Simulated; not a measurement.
# Simulated STM of H-type VSe2, 2 layers, 3R stacking, part 3 of 5

Aim: Tersoff-Hamann images and vacuum spectra of H-type VSe2, 2 layers, 3R stacking.

Plane-wave DFT, LDA, built-in PAW (the session's first sound run).

So far. Step 2 (Relaxing the slab): The lattice constant a goes from 3.330 to 3.234 Å.

## 3. Images and spectra (continued)

Level of this step: plane-wave DFT, LDA, built-in PAW; Tersoff-Hamann images.

Density over a1 and a2. Constant height 4.5 Å over the top atom, sample bias -1.5 V.

Ten even steps from '_' (2.86 × 1e-6 e/Å³) to '@' (3.84 × 1e-6 e/Å³):
```
::::::::::----------------------------::::::::::
::::::::::::::::::::::::::::::::::::::::::::::::
::::::::::::::::::::....::::::::::::::::::::::::
--::::::::......................::::::::--------
----::::........________........::::------------
----::::....______________....::::------======--
----::::....____________....::::----============
==--::::..______________..::::--====++++++++++==
==--::::..____________..::::--==++++********++++
==--::....__________....::--==++****######****++
==--::....________....::--==++**############**++
==--::::....__....::::--==++**##%%%%%%%%%%##**++
==--::::........::::--==++**##%%%%@@@@%%%%##**++
==--::::......::::--==++**##%%@@@@@@@@@@%%##**++
==--::::....::::--==++**##%%@@@@@@@@@@@@%%##**++
==--::::::::::--==++**##%%%%@@@@@@@@@@%%%%##**++
----::::::::----==++**##%%@@@@@@@@@@@@%%##**++==
----::::::----==++**####%%@@@@@@@@@@%%####**++==
--::::::::----==++**####%%%%@@@@%%%%####**++==--
--::::::----====++**####%%%%%%%%%%####**++====--
::::::::----====++****############****++====----
::::::::----====++++**************++++====----::
::::::::------====++++++++++++++++====------::::
::::::::--------==================--------::::::
```
Columns: a1 from 0 to 0.958; rows upwards: a2 from 0 to 0.958.

The local density of states 4 A over the top atom by energy, zero at the Fermi level; values in e/(Å³ eV):

```
energy (eV)  mean over the cell  over Se (atom 6)  over V (atom 5)
      -2.90              6.9e-7            7.4e-7           7.5e-7
      -2.70              2.0e-6            2.2e-6           2.1e-6
      -2.30              4.6e-6            5.1e-6           4.5e-6
      -2.10              9.7e-7            1.2e-6           9.1e-7
      -1.70              1.8e-6            2.3e-6           1.5e-6
      -1.50              5.4e-6            9.3e-6           2.9e-6
      -1.30              6.7e-6            1.1e-5           4.3e-6
      -0.90              9.2e-6            1.2e-5           7.5e-6
      -0.70              6.6e-6            8.2e-6           5.6e-6
      -0.50              1.5e-5            1.7e-5           1.4e-5
      -0.10              8.6e-6            9.7e-6           7.6e-6
       0.10              2.0e-6            2.6e-6           1.4e-6
       0.50              2.6e-7            2.4e-7           1.6e-7
       0.70              3.0e-7            3.3e-7           2.7e-7
       0.90              3.8e-7            4.1e-7           3.6e-7
       1.30              2.0e-6            2.1e-6           1.9e-6
       1.50              9.4e-6            9.3e-6           9.1e-6
       1.70              2.0e-5            2.0e-5           1.9e-5
       2.10              6.1e-5            5.9e-5           6.1e-5
       2.30              6.2e-5            6.1e-5           6.1e-5
       2.70              2.8e-5            2.8e-5           2.6e-5
       2.90              2.5e-5            2.6e-5           2.4e-5
```

Table of spin polarisation of the vacuum states at 4 A by energy, zero at the Fermi level:

```
energy (eV)  mean over the cell  over Se (atom 6)  over V (atom 5)
      -2.90              -0.206            -0.149           -0.236
      -2.70             -0.0825            -0.111          -0.0683
      -2.50              -0.128            -0.118           -0.124
      -2.30               0.274             0.261            0.276
      -2.10             -0.0623           -0.0486          -0.0546
      -1.90              0.0424            0.0825           0.0275
      -1.70             -0.0872            -0.138          -0.0274
      -1.50              -0.125            -0.197           7.7e-4
      -1.30               0.110             0.163           0.0407
      -1.10              0.0381            0.0497           0.0357
      -0.90             -0.0568           -0.0477          -0.0634
      -0.70               0.176             0.179            0.172
      -0.50              -0.379            -0.372           -0.384
      -0.30               0.502             0.427            0.588
      -0.10              -0.818            -0.764           -0.893
       0.10               0.894             0.943            0.960
       0.30               0.997             0.997            0.998
       0.50               0.682             0.616            0.540
       0.70               0.576             0.585            0.563
       0.90                   1                 1                1
       1.10               0.928             0.953            0.865
       1.30                  -1                -1               -1
       1.50                  -1                -1               -1
       1.70              -0.603            -0.584           -0.619
       1.90              -0.223            -0.223           -0.231
       2.10               0.141             0.132            0.144
       2.30               0.361             0.383            0.384
       2.50               0.211             0.179            0.221
       2.70               0.207             0.205            0.184
       2.90               0.185             0.143            0.181
```

States from -1 to 0 eV. The planar mean of the window's density by height over the top atom:

```
height over the top atom (Å)  planar mean of the window's density (e/Å³)
                        1.50                                     0.00548
                        1.75                                     0.00301
                        2.00                                     0.00163
                        2.25                                      8.8e-4
                        2.50                                      4.7e-4
                        2.75                                      2.5e-4
                        3.00                                      1.3e-4
                        3.25                                      6.8e-5
                        3.50                                      3.5e-5
                        3.75                                      1.8e-5
                        4.00                                      9.5e-6
                        4.25                                      4.9e-6
                        4.50                                      2.5e-6
                        4.75                                      1.3e-6
                        5.00                                      6.7e-7
                        5.25                                      3.4e-7
                        5.50                                      1.8e-7
                        5.75                                      9.1e-8
                        6.00                                      4.7e-8
                        6.25                                      2.4e-8
                        6.50                                      1.3e-8
                        6.75                                      6.5e-9
```

Projected DOS per atom over height of the atomic layer and energy from the Fermi level. Layers: Se V Se Se V Se from below.

Ten even steps from '_' (0.00 states/eV) to '@' (2.92 states/eV), each cell a mean:
```
..==::::++::
::==::::--::
..--....--..
..**::::**::
::@@....@@::
..@@....@@..
__--____--__
____________
__::____::__
__**____**__
..==....==..
::::::::::::
++==========
::----------
::::::::::::
::::::::::::
::..::::..::
--..::::..--
::..----..--
::__....__::
--..::::..--
::..----..::
```
Columns: height of the atomic layer (Å) from 8.5 to 17.7 (not evenly spaced); rows upwards: energy from the Fermi level (eV) from -4.97 to 3.92.

Site moment by atom:

```
atom  site moment (μB)
 Se1             0.007
  V2            -0.443
 Se3             0.009
 Se4             0.010
  V5            -0.458
 Se6             0.005
```

Spin density in the ca plane at fractional y = 0.667, with atoms of Se and V within 0.2 Å of it.

Ten even steps from '0' (-0.44 e/Å³) to '9' (0.01 e/Å³), each cell a mean:
```
99999999999999999999999989999999999999999999
99999999999999999999999989999999999999999999
99999999999999999999999999999999999999999999
99999999999999999999999999999999999999997689
99999999999999999999999999999999999999862158
99999999999999999999999999999999999999861058
99999999999999999999999999999999999999986589
99999999999999999999999999999999999999999899
```
Columns run along c (16.0 Å, from fractional 0.05 to 0.66 of the cell), rows up along a (3.2 Å). Atoms in or near the plane, at fractional coordinates: Se at (0.32, 0.33), Se at (0.44, 0.33), V at (0.62, 0.33).

Band density in the ca plane at fractional y = 0.667, with atoms of Se and V within 0.2 Å of it.

Ten even steps from '0' (-0.57 × 1e-1 Å⁻³) to '9' (8.45 × 1e-1 Å⁻³), each cell a mean:
```
00000000000000000000000111000000000011100001
00000000000000000000000111000000000011100001
00000000000000000001111111111000000000111111
00000000000000000111111000111111000000112311
00000000000000000110011000110011000000137842
00000000000000000110011000110011000000148952
00000000000000000111111000111111000000113421
00000000000000000001111111111100000000111111
```
Columns run along c (16.0 Å, from fractional 0.05 to 0.66 of the cell), rows up along a (3.2 Å). Atoms in or near the plane, at fractional coordinates: Se at (0.32, 0.33), Se at (0.44, 0.33), V at (0.62, 0.33).

Band density in the ca plane at fractional y = 0.667, with atoms of Se and V within 0.2 Å of it.

Values in units of 1e-1 Å⁻³, 5 rows by 16 columns, each cell a mean:
```
0.0 0.0 0.0 0.0 0.0 0.0 0.1 0.4 0.8 0.8 0.3 0.1 0.5 0.9 0.6 0.7
0.0 0.0 0.0 0.0 0.0 0.1 0.4 0.8 0.8 0.8 0.7 0.3 0.3 0.7 0.9 0.9
0.0 0.0 0.0 0.0 0.0 0.2 1.5 1.0 0.7 0.9 1.0 1.2 0.1 0.5 4.4 3.8
0.0 0.0 0.0 0.0 0.0 0.2 1.8 0.1 0.7 0.8 0.2 1.5 0.1 0.4 6.9 5.8
0.0 0.0 0.0 0.0 0.0 0.1 0.8 1.3 0.8 0.9 1.1 0.6 0.2 0.6 1.5 1.4
```
Columns run along c (16.0 Å, from fractional 0.05 to 0.66 of the cell), rows up along a (3.2 Å). Atoms in or near the plane, at fractional coordinates: Se at (0.32, 0.33), Se at (0.44, 0.33), V at (0.62, 0.33).

By hand: a state at energy E under a flat barrier decays with κ = 0.512 √(barrier in eV) Å⁻¹. For the window at +1 V the mean barrier is 5.73 − (+0.50) = 5.23 eV, so κ = 1.17 Å⁻¹ for states at the zone centre; the fit gives 1.22 Å⁻¹. It is larger, as for states with momentum along the surface, which decay faster.

Over the biases and setpoints the corrugation runs from 0.015 to 0.40 Å.

## 4. Another functional: hamiltonian.xc = "pbe"

This step: plane-wave DFT, PBE, built-in PAW; Tersoff-Hamann images, but for the change named below.

The geometry is kept and the functional is PBE; other changes against the main runs: but for the change named below files.

Contents of input.yaml:

```yaml
crystal:
  lattice:
    - [3.2338606538, 0.0, 0.0]
    - [-1.6169303269, 2.8006054785, 0.0]
    - [0.0, 0.0, 26.2296529731]
  atoms:
    - { symbol: Se, position: [0.3333333333, 0.6666666667, 0.3240607113], spin: 0.01 }
    - { symbol: V, position: [0.0, 0.0, 0.3847232326], spin: -0.47 }
    - { symbol: Se, position: [0.3333333333, 0.6666666667, 0.4443779176], spin: 0.01 }
    - { symbol: Se, position: [0.6666666667, 0.3333333333, 0.5556888311], spin: 0.01 }
    - { symbol: V, position: [0.3333333333, 0.6666666667, 0.6155043609], spin: -0.49 }
    - { symbol: Se, position: [0.6666666667, 0.3333333333, 0.6759392887] }
magnetization:
  spin_polarized: true
kpoints:
  mp_grid: { grid: [24, 24, 1] }
hamiltonian:
  xc: pbe
scf:
  occupations: { method: fermi_dirac, width: 0.05 }
  convergence: { dr2_threshold: 1.0e-09 }
  n_extra_bands: 13
efield:
  axis: 3
  dipole_correction: true
  ramp_position: 0.97
  ramp_width: 0.06
output:
  band_densities: [{ e_range: [-1.5, 0] }, { e_range: [0, 1.5] }]
  write_potential: true
  write_density: true
  volumetric_format: npy
```

Started as:

```sh
$ dft run input.yaml --threads 8 --pin off --max-ram 12288MiB --backend cpu --events-out ev --progress --plain --runs-dir out
```

Numbers of over 12 decimals in the logs are rounded to 6 here.

The log of the run:

```text
[...]
Crystal: 6 atoms, lattice volume = 237.556 Å³
Basis set: ecut = 420 eV, 4695 PW (Γ)
Bands: 58, of which v1, the nominal top of the filled ones, is band 45 counted from 1 (44 counted from 0)
Symmetry: 6 space group operations
k-points: 61 of 576 (time reversal used)
[...]
Starting moments: Σ|m| = 0.99 μB on 5 of 6 sites
[...]
SCF iter   1: F=—  HF=-27704.105334 eV  |F-HF|=—  |Δ(HF+E_count)|=         —  Δρ=2.01e-2 (↑1.29e-2 ↓2.01e-2)  dr2=5.25e0  dr2_m=1.22e-1  M=-0.363 μB ∫|m|=0.423 μB  β_m=0.49  ethr=3.10e-3  p=-0.000 e·Å  D=-1.87e-8 V/Å  ΔV_dip=0.00 eV  dr2_dipole=9.17e-1  V_vac-E_F(+/−)=6.31/6.31 eV  ⟨swp⟩=10.2  Hψ=31980  notcnv=0  defer=47
[...]
SCF iter  22: F=-27705.139937 eV  HF=-27705.139937 eV  |F-HF|=1.24e-10  |Δ(HF+E_count)|=  1.06e-10  Δρ=6.37e-8 (↑3.04e-8 ↓6.37e-8)  dr2=2.23e-11  dr2_m=2.38e-12  M=-1.688 μB ∫|m|=2.020 μB  ethr=1.00e-12  p=0.001 e·Å  D=7.13e-4 V/Å  ΔV_dip=-0.02 eV  dr2_dipole=1.05e-13  V_vac-E_F(+/−)=5.40/5.42 eV  ⟨swp⟩=11.0  Hψ=28057  notcnv=0
SCF 1 converged in 22 iterations: F = -27705.139937 eV  dr2 = 2.23e-11
[...]
SCF converged after 22 iterations
Magnetization: -1.6884 μB (44.1558 up, 45.8442 down)
Absolute magnetization: 2.0132 μB (∫|ρ↑−ρ↓|, with the PAW one-centre terms)
[...]
Per-site moments (μB) at R_I (Å): [(0.025897, 1.011906), (-0.723194, 1.004868), (0.027721, 1.004868), (0.028546, 1.005986), (-0.717738, 1.005986), (0.023073, 1.010311)]
Free energy (F): -27705.139937 eV
[...]
Internal energy: -27705.120887 eV  (E = F + TS)
E sigma→0 (E₀):  -27705.130412 eV
Entropy (-TS):   -0.019050 eV (-3.175 meV/atom)
Fermi energy:    2.597369 eV
Dipole field:    D = 0.000714 V/Å  (p = 0.000937 e·Å, saw-weighted, corrected)
Work function:   Φ+ = 5.3966 eV   Φ− = 5.4153 eV
[...]
--- Band table (eV; the first three rows and the last of 122) ---
  k-point 0 ↑: bands = [... 41 lower, 2.1300, 2.1564, 2.1564, 3.1935, 3.8081, 5.5713, 5.5713, 5.6903, ... 9 higher]
  k-point 1 ↑: bands = [... 41 lower, 2.1193, 2.1254, 2.1522, 3.1929, 3.7748, 5.4950, 5.5878, 5.5962, ... 9 higher]
  k-point 2 ↑: bands = [... 41 lower, 2.0139, 2.0292, 2.1684, 3.1864, 3.6714, 5.3130, 5.3713, 5.5570, ... 9 higher]
  k-point 60 ↓: bands = [... 41 lower, -0.4380, 0.9907, 1.0659, 2.6387, 2.6511, 3.4923, 3.5070, 4.5495, ... 9 higher]
--- Band densities, each state counted as filled ---
  window                                       electrons  max residual (eV)  cut levels
  e_range: [-1.5, 0]                 3.621528 + 4.526042             2.6e-6           0
  e_range: [0, 1.5]                  1.875000 + 1.973958             4.9e-4           0
```

Wall time 45 s (8 threads of Arm Neoverse V2, shared host); peak memory 2.1 GiB; 5.9 min of CPU time.

This step gave:

| Property | Result |
| --- | --- |
| energy at zero smearing | -27705.1304 eV |
| total moment | -1.688 μB |
| site moments | 0.02590, -0.7232, 0.02772, 0.02855, -0.7177, 0.02307 μB |
| work function, upper face | 5.397 eV |
| dipole along the normal | 9.37e-4 e·Å |
| decay constant at -1.5 V | 1.334 Å⁻¹ |
| decay constant at +1.5 V | 1.176 Å⁻¹ |

Tip height over the top atom over a1 and a2. Constant current at the density 1.953e-04 e/Å^3, sample bias -1.5 V.

Ten even steps from '_' (2.77 Å) to '@' (3.17 Å):
```
::--------========++++++++++++========--------::
--------------==================----------------
------------------------------------------------
----------::::::::::::::::::::::------------==--
====----::::::............::::::----============
====----::::....______....::::----====++++++++++
++====--::....________....::--====++++++****++++
++====--::..__________..::--====++**************
++++==--::..________..::--==++++**############**
**++==--::..______..::--==++****####%%%%%%####**
**++==--::........::--==++**####%%%%%%%%%%%%####
**++==--::......::--==++**####%%%%@@@@@@%%%%####
**++==--::::::::--==++**####%%@@@@@@@@@@@@%%####
**++==--::::::--==++**####%%@@@@@@@@@@@@@@%%####
++====--::::--====++**##%%@@@@@@@@@@@@@@@@%%##**
++==----------==++**##%%%%@@@@@@@@@@@@@@%%%%##**
++==--------==++**####%%@@@@@@@@@@@@@@@@%%####**
====------====++**##%%%%@@@@@@@@@@@@@@%%%%##**++
==--------==++++**##%%%%@@@@@@@@@@@@%%%%##**++++
----------==++****##%%%%%%@@@@@@%%%%%%##****++==
----------==++****####%%%%%%%%%%%%####****++==--
--------====++++**##################**++++====--
::::------==++++******########******++++==------
::::------====++++++**********++++++====------::
```
Columns: a1 from 0 to 0.958; rows upwards: a2 from 0 to 0.958.

Tip height over the top atom over a1 and a2. Constant current at the density 1.891e-04 e/Å^3, sample bias -1.5 V, tip polarisation 0.4 along the up spin.

Values in Å, 12 rows by 16 columns, each cell a mean:
```
2.89 2.89 2.91 2.92 2.94 2.95 2.96 2.97 2.97 2.96 2.95 2.94 2.92 2.91 2.89 2.89
2.91 2.91 2.90 2.89 2.89 2.89 2.88 2.88 2.89 2.89 2.89 2.90 2.91 2.91 2.92 2.92
2.95 2.93 2.90 2.87 2.83 2.82 2.81 2.82 2.84 2.87 2.90 2.93 2.95 2.96 2.97 2.96
2.98 2.95 2.89 2.85 2.80 2.77 2.78 2.81 2.86 2.91 2.96 2.99 3.02 3.03 3.03 3.01
3.00 2.96 2.89 2.84 2.79 2.78 2.82 2.87 2.94 2.99 3.04 3.06 3.08 3.08 3.07 3.05
3.01 2.96 2.89 2.84 2.82 2.84 2.90 2.95 3.02 3.06 3.10 3.12 3.13 3.12 3.10 3.07
3.01 2.96 2.89 2.86 2.87 2.91 2.98 3.03 3.08 3.12 3.15 3.16 3.16 3.14 3.11 3.07
2.99 2.94 2.90 2.89 2.92 2.97 3.03 3.08 3.13 3.15 3.17 3.17 3.16 3.14 3.10 3.05
2.96 2.92 2.90 2.92 2.97 3.01 3.07 3.11 3.14 3.16 3.17 3.16 3.14 3.11 3.06 3.02
2.93 2.90 2.91 2.94 2.99 3.03 3.08 3.11 3.14 3.14 3.14 3.13 3.10 3.07 3.02 2.97
2.90 2.89 2.91 2.95 2.99 3.03 3.07 3.09 3.10 3.10 3.09 3.07 3.04 3.01 2.96 2.93
2.88 2.89 2.91 2.94 2.97 3.00 3.03 3.04 3.04 3.04 3.02 3.00 2.97 2.94 2.91 2.89
```
Columns: a1 from 0 to 0.958; rows upwards: a2 from 0 to 0.958.

Tip height over the top atom over a1 and a2. Constant current at the density 6.382e-05 e/Å^3, sample bias +1.5 V.

Values in Å, 12 rows by 16 columns, each cell a mean:
```
2.99 2.99 2.99 2.99 2.98 2.98 2.97 2.97 2.97 2.98 2.98 2.98 2.99 2.99 2.99 3.00
2.99 2.99 2.98 2.97 2.95 2.94 2.94 2.94 2.94 2.95 2.96 2.97 2.99 2.99 3.00 3.00
3.00 2.98 2.96 2.94 2.92 2.91 2.90 2.91 2.92 2.94 2.96 2.98 3.00 3.01 3.01 3.01
3.00 2.98 2.95 2.92 2.90 2.89 2.89 2.91 2.93 2.96 2.98 3.00 3.02 3.02 3.02 3.01
3.00 2.97 2.94 2.92 2.90 2.89 2.91 2.93 2.96 2.99 3.01 3.03 3.04 3.04 3.03 3.02
2.99 2.97 2.94 2.92 2.91 2.92 2.94 2.97 3.00 3.02 3.04 3.05 3.06 3.05 3.04 3.02
3.00 2.97 2.95 2.94 2.94 2.95 2.98 3.00 3.03 3.05 3.06 3.07 3.07 3.06 3.04 3.02
3.00 2.98 2.96 2.96 2.97 2.99 3.01 3.03 3.05 3.07 3.08 3.08 3.07 3.06 3.04 3.02
3.00 2.98 2.98 2.98 3.00 3.01 3.03 3.05 3.06 3.07 3.08 3.07 3.06 3.05 3.03 3.01
3.00 2.99 2.99 3.00 3.01 3.02 3.04 3.05 3.06 3.06 3.06 3.06 3.05 3.04 3.02 3.01
2.99 2.99 3.00 3.00 3.01 3.02 3.03 3.04 3.04 3.04 3.04 3.03 3.03 3.02 3.01 3.00
2.99 3.00 3.00 3.00 3.00 3.01 3.01 3.01 3.01 3.01 3.01 3.01 3.00 3.00 3.00 3.00
```
Columns: a1 from 0 to 0.958; rows upwards: a2 from 0 to 0.958.

Tip height over the top atom over a1 and a2. Constant current at the density 6.466e-05 e/Å^3, sample bias +1.5 V, tip polarisation 0.4 along the up spin.

Ten even steps from '0' (2.86 Å) to '9' (3.10 Å):
```
555555555555555555555555
555544444444444444455555
555444333333333344455555
554443322222223344455555
554432211111122344555555
554332110001123345566666
554321100001123455666666
554321000001234556677766
554321000012345567777776
654321000123456677888776
654321111234566788888876
654321112345667889998876
654322223456678899998876
654332334566789999999876
554333345567889999998876
554444455678899999998876
554444556778999999998776
554445566788999999988766
555555667788999999887766
555555667788889888877665
555555667778888887776655
555555666777777777666555
555555666666666666665555
555555555566666555555555
```
Columns: a1 from 0 to 0.958; rows upwards: a2 from 0 to 0.958.

Site moment by atom:

```
atom  site moment (μB)
 Se1             0.026
  V2            -0.723
 Se3             0.028
 Se4             0.029
  V5            -0.718
 Se6             0.023
```

The work function comes to 5.40 eV, -0.33 eV from the first level.

[end of part 3 of 5]

[Logs are printed without paths, hosts, clocks, repeated set-up lines and the standing remarks that a program may print on its own settings, such as how far it seeks lower states.]

[Hosts, paths, dates, database ids (printed as entryN), source tags and the programs' standing remarks are cut or masked in the printed files.]
